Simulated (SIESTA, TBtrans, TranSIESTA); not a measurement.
# Green-function transport: 2 layers of CaO(001) between Pb(100) leads

How does 2 layers of CaO(001) between Pb(100) leads carry current as the voltage rises? The current runs along the third cell vector; the first and last atoms are layers of the leads.

Main program and level: SIESTA 5.4.2, TranSIESTA 5.4.2 and TBtrans 5.4.2; PBE, numerical atomic orbitals (DZP), PseudoDojo norm-conserving files converted to PSML; Green functions with half-infinite leads, in the first sound run; inputs show where later runs differ.

Most raw output is cut from this account.

### 1. Starting point

The cell holds 16 atoms: 12 Pb, 2 O and 2 Ca. Cell: a = 3.557 Å, b = 3.557 Å, c = 35.215 Å, α = 90.0°, β = 90.0°, γ = 90.0°. Regions: left electrode layer, 4 atoms (4 Pb); scattering region, 8 atoms (4 Pb, 2 O and 2 Ca); right electrode layer, 4 atoms (4 Pb). The structure's axis is c.

Structure file:

```xyz
16
Lattice="3.5567 0.0000 0.0000 0.0000 3.5567 0.0000 0.0000 0.0000 35.2150" Properties=species:S:1:pos:R:3 pbc="T T T"
Pb    0.0000    0.0000    1.2575
Pb    1.7784    1.7784    3.7725
Pb    0.0000    0.0000    6.2875
Pb    1.7784    1.7784    8.8025
Pb    0.0000    0.0000   11.3175
Pb    1.7784    1.7784   13.8325
O     1.7784    1.7784   16.4325
Ca    0.0000    0.0000   16.4325
O     0.0000    0.0000   18.7825
Ca    1.7784    1.7784   18.7825
Pb    0.0000    0.0000   21.3825
Pb    1.7784    1.7784   23.8975
Pb    0.0000    0.0000   26.4125
Pb    1.7784    1.7784   28.9275
Pb    0.0000    0.0000   31.4425
Pb    1.7784    1.7784   33.9575
```

### 2. Bulk run of the lead

First the electrode alone: a periodic run of one principal layer, saved for the self-energies. Its Fermi level is the reference for all that follows.

ELEC.fdf

```
SystemLabel ELEC
NumberOfAtoms 4
NumberOfSpecies 3
%block ChemicalSpeciesLabel
  1 82 Pb
  2 8 O
  3 20 Ca
%endblock ChemicalSpeciesLabel
LatticeConstant 1.0 Ang
%block LatticeVectors
  3.556747 0.000000 0.000000
  0.000000 3.556747 0.000000
  0.000000 0.000000 10.060000
%endblock LatticeVectors
AtomicCoordinatesFormat Ang
%block AtomicCoordinatesAndAtomicSpecies
  0.000000 0.000000 1.257500 1
  1.778374 1.778374 3.772500 1
  0.000000 0.000000 6.287500 1
  1.778374 1.778374 8.802500 1
%endblock AtomicCoordinatesAndAtomicSpecies
XC.Functional GGA
XC.Authors PBE
PAO.BasisSize DZP
PAO.EnergyShift 0.01 Ry
PAO.SplitNorm 0.15
Mesh.Cutoff 300 Ry
ElectronicTemperature 300 K
Spin non-polarized
MaxSCFIterations 200
SCF.MustConverge true
SCF.DM.Tolerance 0.0001
SCF.H.Tolerance 0.001 eV
SCF.Mixer.Method Pulay
SCF.Mixer.Weight 0.05
SCF.Mixer.History 10
WriteMullikenPop 1
%block kgrid.MonkhorstPack
  8 0 0 0.0
  0 8 0 0.0
  0 0 10 0.0
%endblock kgrid.MonkhorstPack
Diag.ParallelOverK true
TS.HS.Save true
TS.DE.Save true
```

On the command line:

```sh
$ OMP_NUM_THREADS=1 mpirun -n 4 siesta ELEC.fdf > main.lead.out
```

Run time: 14 s. Hardware: 4 MPI ranks of Intel Xeon Platinum 8375C at 2.90GHz (Ice Lake), shared host; peak memory 0.81 GiB.

This step gave:

* free energy: -7657.5726 eV
* Fermi energy: -3.232 eV
* orbitals: 72
* largest coupling past the next principal layer: 0 eV

SIESTA lists orbital radii in bohr. The longest on the lead's atoms, 7.64 bohr, is 4.04 Å, so two such orbitals overlap up to 8.09 Å; the nearest atoms of layers two apart are 12.82 Å apart. The projectors of the pseudopotentials let the Hamiltonian reach a little farther than the overlap.

A principal layer may touch only the next one. The stored Hamiltonian has no element past the next layer.

### 3. The junction at zero bias

This step: PBE, numerical atomic orbitals (DZP), PseudoDojo norm-conserving files converted to PSML; open system by non-equilibrium Green functions (TranSIESTA 5.4.2).

The scattering region is made self-consistent with the leads attached; the density comes from a contour in the complex plane, and the charge is free to flow in or out.

DEV.fdf

```
SystemLabel DEV
NumberOfAtoms 16
NumberOfSpecies 3
%block ChemicalSpeciesLabel
  1 82 Pb
  2 8 O
  3 20 Ca
%endblock ChemicalSpeciesLabel
LatticeConstant 1.0 Ang
%block LatticeVectors
  3.556747 0.000000 0.000000
  0.000000 3.556747 0.000000
  0.000000 0.000000 35.215000
%endblock LatticeVectors
AtomicCoordinatesFormat Ang
%block AtomicCoordinatesAndAtomicSpecies
  0.000000 0.000000 1.257500 1
  1.778374 1.778374 3.772500 1
  0.000000 0.000000 6.287500 1
  1.778374 1.778374 8.802500 1
  0.000000 0.000000 11.317500 1
  1.778374 1.778374 13.832500 1
  1.778374 1.778374 16.432500 2
  0.000000 0.000000 16.432500 3
  0.000000 0.000000 18.782500 2
  1.778374 1.778374 18.782500 3
  0.000000 0.000000 21.382500 1
  1.778374 1.778374 23.897500 1
  0.000000 0.000000 26.412500 1
  1.778374 1.778374 28.927500 1
  0.000000 0.000000 31.442500 1
  1.778374 1.778374 33.957500 1
%endblock AtomicCoordinatesAndAtomicSpecies
XC.Functional GGA
XC.Authors PBE
PAO.BasisSize DZP
PAO.EnergyShift 0.01 Ry
PAO.SplitNorm 0.15
Mesh.Cutoff 300 Ry
ElectronicTemperature 300 K
Spin non-polarized
MaxSCFIterations 200
SCF.MustConverge true
SCF.DM.Tolerance 0.002
SCF.H.Tolerance 0.03 eV
TS.SCF.DM.Tolerance 0.0001
TS.SCF.H.Tolerance 2.205e-04 Ry
SCF.Mixer.Method Pulay
SCF.Mixer.Weight 0.05
SCF.Mixer.History 10
WriteMullikenPop 1
%block kgrid.MonkhorstPack
  8 0 0 0.0
  0 8 0 0.0
  0 0 2 0.0
%endblock kgrid.MonkhorstPack
%block TS.Elecs
  Left
  Right
%endblock TS.Elecs
%block TS.Elec.Left
  HS ELEC.TSHS
  DM-init bulk
  chemical-potential Left
  semi-inf-direction -A3
  electrode-position 1
  bulk true
  Eta 0.0001 eV
  Out-of-core true
  tbt.Out-of-core false
%endblock TS.Elec.Left
%block TS.Elec.Right
  HS ELEC.TSHS
  DM-init bulk
  chemical-potential Right
  semi-inf-direction +A3
  electrode-position end -1
  bulk true
  Eta 0.0001 eV
  Out-of-core true
  tbt.Out-of-core false
%endblock TS.Elec.Right
%block TS.ChemPots
  Left
  Right
%endblock TS.ChemPots
%block TS.ChemPot.Left
  mu V/2
  contour.eq
    begin
      C-Left
      T-Left
    end
%endblock TS.ChemPot.Left
%block TS.Contour.C-Left
  part circle
  from -70.0 eV + V/2 to -10 kT + V/2
  points 40
  method g-legendre
%endblock TS.Contour.C-Left
%block TS.Contour.T-Left
  part tail
  from prev to inf
  points 10
  method g-fermi
%endblock TS.Contour.T-Left
%block TS.ChemPot.Right
  mu -V/2
  contour.eq
    begin
      C-Right
      T-Right
    end
%endblock TS.ChemPot.Right
%block TS.Contour.C-Right
  part circle
  from -70.0 eV - V/2 to -10 kT - V/2
  points 40
  method g-legendre
%endblock TS.Contour.C-Right
%block TS.Contour.T-Right
  part tail
  from prev to inf
  points 10
  method g-fermi
%endblock TS.Contour.T-Right
TS.Elecs.Neglect.Principal true
TS.Contours.Eq.Pole 2.5 eV
%block TS.Contours.nEq
  neq
%endblock TS.Contours.nEq
%block TS.Contour.nEq.neq
  part line
  from -|V|/2 - 5 kT to |V|/2 + 5 kT
  delta 0.02 eV
  method mid-rule
%endblock TS.Contour.nEq.neq
Diag.ParallelOverK true
SaveElectrostaticPotential true
DM.UseSaveDM true
SolutionMethod transiesta
TS.Voltage 0 eV
TS.SCF.dQ.Converge false
TS.Contours.nEq.Eta 0.005 eV
```

On the command line:

```sh
$ OMP_NUM_THREADS=1 mpirun -n 4 siesta DEV.fdf > main.scf0.out
```

It took 3.2 min on 4 MPI ranks; peak memory 1.1 GiB.

Numbers from this step:

| Property | Result |
| --- | --- |
| orbitals | 260 |
| excess charge of the open region | 0.0053 e |

The open region is not held to a fixed charge; it ends 0.0053 electron over neutrality, which is small. The largest force on an atom between the electrode layers and over 3 Å from them is 1.1 eV/Å, so this geometry lies well off its minimum at this level.

### 4. Transmission at zero bias

This step: PBE, numerical atomic orbitals (DZP), PseudoDojo norm-conserving files converted to PSML; open system by non-equilibrium Green functions (TBtrans 5.4.2).

With the Hamiltonian fixed, the transmission follows on an energy grid along the real axis; no further self-consistency is needed.

TBT.fdf

```
TS.Voltage 0 eV
%block TBT.k
  14 0 0 0.0
  0 14 0 0.0
  0 0 1 0.0
%endblock TBT.k
%block TBT.Contour.line
  from -1.02 eV to 1.02 eV
  delta 0.04 eV
  method mid-rule
%endblock TBT.Contour.line
TBT.T.Bulk true
TBT.DOS.Gf true
TBT.T.Eig 0
TBT.Elecs.Eta 0.0001 eV
%include DEV.fdf
```

On the command line:

```sh
$ OMP_NUM_THREADS=1 mpirun -n 4 tbtrans TBT.fdf > main.tbt0.out
```

Elapsed: 39 s, on 4 MPI ranks; peak memory 0.2 GiB.

This step gave:

| Property | Result |
| --- | --- |
| transmission at the Fermi level | 0.09765 |
| open channels of the lead | 1.505 |
| conductance | 0.09670 G₀ |
| conductance per area | 5.92e13 S/m² |
| thermopower | 10.14 μV/K |

One spin. Table of transmission by energy, zero at the Fermi level:

energy (eV), transmission and a bar from the least value:
```
   -1.000      0.093 #################
   -0.920      0.102 ######################
   -0.880      0.103 ######################
   -0.800      0.096 ###################
   -0.720      0.089 ###############
   -0.640      0.082 ############
   -0.600      0.078 ##########
   -0.520      0.084 #############
   -0.440      0.094 ##################
   -0.360      0.100 #####################
   -0.320      0.101 #####################
   -0.240      0.105 #######################
   -0.200      0.120 ##############################
   -0.160      0.110 #########################
   -0.120      0.120 ##############################
   -0.040      0.102 #####################
    0.000      0.098 ####################
    0.040      0.092 #################
    0.120      0.078 ##########
    0.160      0.072 ########
    0.200      0.101 #####################
    0.240      0.070 #######
    0.320      0.063 ###
    0.360      0.063 ###
    0.440      0.066 #####
    0.520      0.067 #####
    0.600      0.062 ###
    0.640      0.060 ##
    0.720      0.057 
    0.800      0.063 ###
    0.880      0.056 
    0.920      0.057 #
    1.000      0.063 ####
```

At the mean Fermi level; k in fractions of b1, b2. Transmission by k, the first 40 of 100 rows:

```csv
k1,k2,weight,t
-0.4286,0,0.0102,0.001378
-0.3571,0,0.0102,0.02139
-0.2857,0,0.0102,0.05256
-0.2143,0,0.0102,0.0817
-0.1429,0,0.0102,0.3649
-0.07143,0,0.0102,0.5374
0,0,0.005102,0.5696
0.5,0,0.005102,6.84e-12
-0.4286,0.07143,0.0102,0.001357
-0.3571,0.07143,0.0102,0.0208
-0.2857,0.07143,0.0102,0.05149
-0.2143,0.07143,0.0102,0.07979
-0.1429,0.07143,0.0102,0.4004
-0.07143,0.07143,0.0102,0.5127
0,0.07143,0.0102,0.5374
0.07143,0.07143,0.0102,0.5127
0.1429,0.07143,0.0102,0.4004
0.2143,0.07143,0.0102,0.07979
0.2857,0.07143,0.0102,0.05149
0.3571,0.07143,0.0102,0.0208
0.4286,0.07143,0.0102,0.001357
0.5,0.07143,0.0102,5.78e-12
-0.4286,0.1429,0.0102,8.09e-4
-0.3571,0.1429,0.0102,0.0191
-0.2857,0.1429,0.0102,0.0581
-0.2143,0.1429,0.0102,0.113
-0.1429,0.1429,0.0102,0.4415
-0.07143,0.1429,0.0102,0.4004
0,0.1429,0.0102,0.3649
0.07143,0.1429,0.0102,0.4004
0.1429,0.1429,0.0102,0.4415
0.2143,0.1429,0.0102,0.113
0.2857,0.1429,0.0102,0.0581
0.3571,0.1429,0.0102,0.0191
0.4286,0.1429,0.0102,8.09e-4
0.5,0.1429,0.0102,4.23e-12
-0.4286,0.2143,0.0102,1.11e-11
-0.3571,0.2143,0.0102,0.01299
-0.2857,0.2143,0.0102,0.4577
-0.2143,0.2143,0.0102,0.01699
```

Mulliken DOS an atom, one spin over height of the atomic layer and energy from the Fermi level.

Ten even steps from '_' (0.025 states/eV) to '@' (0.485 states/eV), each cell a mean:
```
****____****
++**____**++
**##____##**
**##____##**
++##____##++
++**____**++
==**____**==
==**____**==
++@@____@@++
==**____**==
==**____**==
++**____**++
++##____##++
==**____**==
==++____++==
==++____++==
==++____++==
==++____++==
==++____++==
++**____**++
++**____**++
==++____++==
```
Columns: height of the atomic layer (Å) from 11.3 to 23.9; rows upwards: energy from the Fermi level (eV) from -1 to 1.

One spin. The open channels of the lead by energy, zero at the Fermi level:

```csv
energy (eV),open channels of the lead
-1.000,1.18
-0.920,1.38
-0.880,1.38
-0.800,1.34
-0.720,1.32
-0.640,1.38
-0.600,1.42
-0.520,1.46
-0.440,1.46
-0.360,1.48
-0.320,1.48
-0.240,1.52
-0.160,1.55
-0.120,1.50
-0.040,1.50
0.000,1.50
0.040,1.50
0.120,1.46
0.160,1.50
0.240,1.50
0.320,1.50
0.360,1.51
0.440,1.62
0.520,1.64
0.600,1.76
0.640,1.76
0.720,1.80
0.800,1.80
0.880,1.74
0.920,1.74
1.000,1.78
```

One spin; device region. The density of states, device by energy, zero at the Fermi level; read off at these points:

energy (eV), density of states, device (states/eV) and a bar from the least value:
```
   -1.000       1.12 
   -0.960       1.10 
   -0.880       1.35 ######
   -0.840       1.33 #####
   -0.800       1.36 ######
   -0.760       1.39 ######
   -0.720       1.24 ###
   -0.680       1.22 ###
   -0.640       1.21 ##
   -0.560       1.16 #
   -0.520       1.15 #
   -0.440       1.13 #
   -0.400       1.12 #
   -0.360       1.11 
   -0.280       1.20 ##
   -0.240       1.23 ###
   -0.200       1.41 #######
   -0.120       1.45 ########
   -0.080       1.34 #####
   -0.040       1.29 ####
    0.000       1.28 ####
    0.040       1.27 ####
    0.080       1.25 ###
    0.120       1.20 ##
    0.200       2.44 ##############################
    0.240       1.22 ###
    0.280       1.35 ######
    0.360       1.17 ##
    0.400       1.18 ##
    0.440       1.21 ###
    0.520       1.24 ###
    0.560       1.39 ######
    0.640       1.41 #######
    0.680       1.39 #######
    0.720       1.40 #######
    0.760       1.69 #############
    0.800       1.39 ######
    0.840       1.31 #####
    0.880       1.29 ####
    0.960       1.32 #####
    1.000       1.37 ######
```

The conductance is 0.0967 G0. The thermopower is positive, since T(E) falls through the Fermi level. By hand: With G0 = 2e²/h = 77.48 µS, G = 0.0967 × 77.48 µS = 7.49 µS, a resistance of 133 kΩ a cell. Mott's formula S = −(π²k²T/3e) d ln T/dE has the factor 7.33 µV/K × eV at 300 K; T(−0.05 eV) = 0.1024 and T(+0.05 eV) = 0.08978 give a slope of -1.32 per eV and S ≈ 9.65 µV/K, against 10.1 from the full integral. Per area that is a resistance of 0.0169 Ω µm², or 15.8 fΩ m² once the contact resistance of the lead's 1.504 channels (thermal mean) is taken off.

### 5. Self-consistent junction under bias

This step: PBE, numerical atomic orbitals (DZP), PseudoDojo norm-conserving files converted to PSML; open system by non-equilibrium Green functions (TranSIESTA 5.4.2).

The lower lead's level is set to -0.15 eV and the upper one's to +0.15 eV. The run starts from the density of the voltage before, since a large jump in bias often fails to converge.

Edit DEV.fdf of step 3 so:

```diff
@@ -41,3 +41,3 @@
 Spin non-polarized
-MaxSCFIterations 200
+MaxSCFIterations 120
 SCF.MustConverge true
@@ -46,6 +46,6 @@
 TS.SCF.DM.Tolerance 0.0001
-TS.SCF.H.Tolerance 2.205e-04 Ry
+TS.SCF.H.Tolerance 3.675e-04 Ry
 SCF.Mixer.Method Pulay
 SCF.Mixer.Weight 0.05
-SCF.Mixer.History 10
+SCF.Mixer.History 4
 WriteMullikenPop 1
@@ -141,3 +141,3 @@
 SolutionMethod transiesta
-TS.Voltage 0 eV
+TS.Voltage -0.3 eV
 TS.SCF.dQ.Converge false
```

On the command line:

```sh
$ OMP_NUM_THREADS=1 mpirun -n 4 siesta DEV.fdf > main.scf-0.3.out
```

Elapsed: 20 min, on 4 MPI ranks; peak memory 1.1 GiB.

The run stopped without converging, so none of its numbers is a property of the system.

Under bias the cycle did not settle; smaller steps in voltage or gentler mixing are the usual cure. The sweep ends here.

### 6. What came out

| Property | Result |
| --- | --- |
| conductance, first run | 0.0967 G₀ |

**Reading.** The zero-bias conductance is 0.0967 G0; for this first case no current-voltage curve was obtained, because fewer than two biased runs ended. The junction passes 6.4 % of what the lead's channels allow. The geometry stands as built, unrelaxed; at zero bias the first case bears forces up to 1.1 eV/Å on atoms away from the electrode layers. The transverse mesh and the energy step were not refined, so the conductance is not shown to be converged. TranSIESTA warns that the electrodes have fewer than the 20 k-points along the current that it recommends. The barrier is strained to the lead's lattice, with one termination and registry; semilocal functionals give it too small a gap. Spin-orbit coupling is left out.

[Logs are printed without paths, hosts, clocks, repeated set-up lines and the standing remarks that a program may print on its own settings, such as how far it seeks lower states.]

[Hosts, paths, dates, database ids (printed as entryN), source tags and the programs' standing remarks are cut or masked in the printed files.]
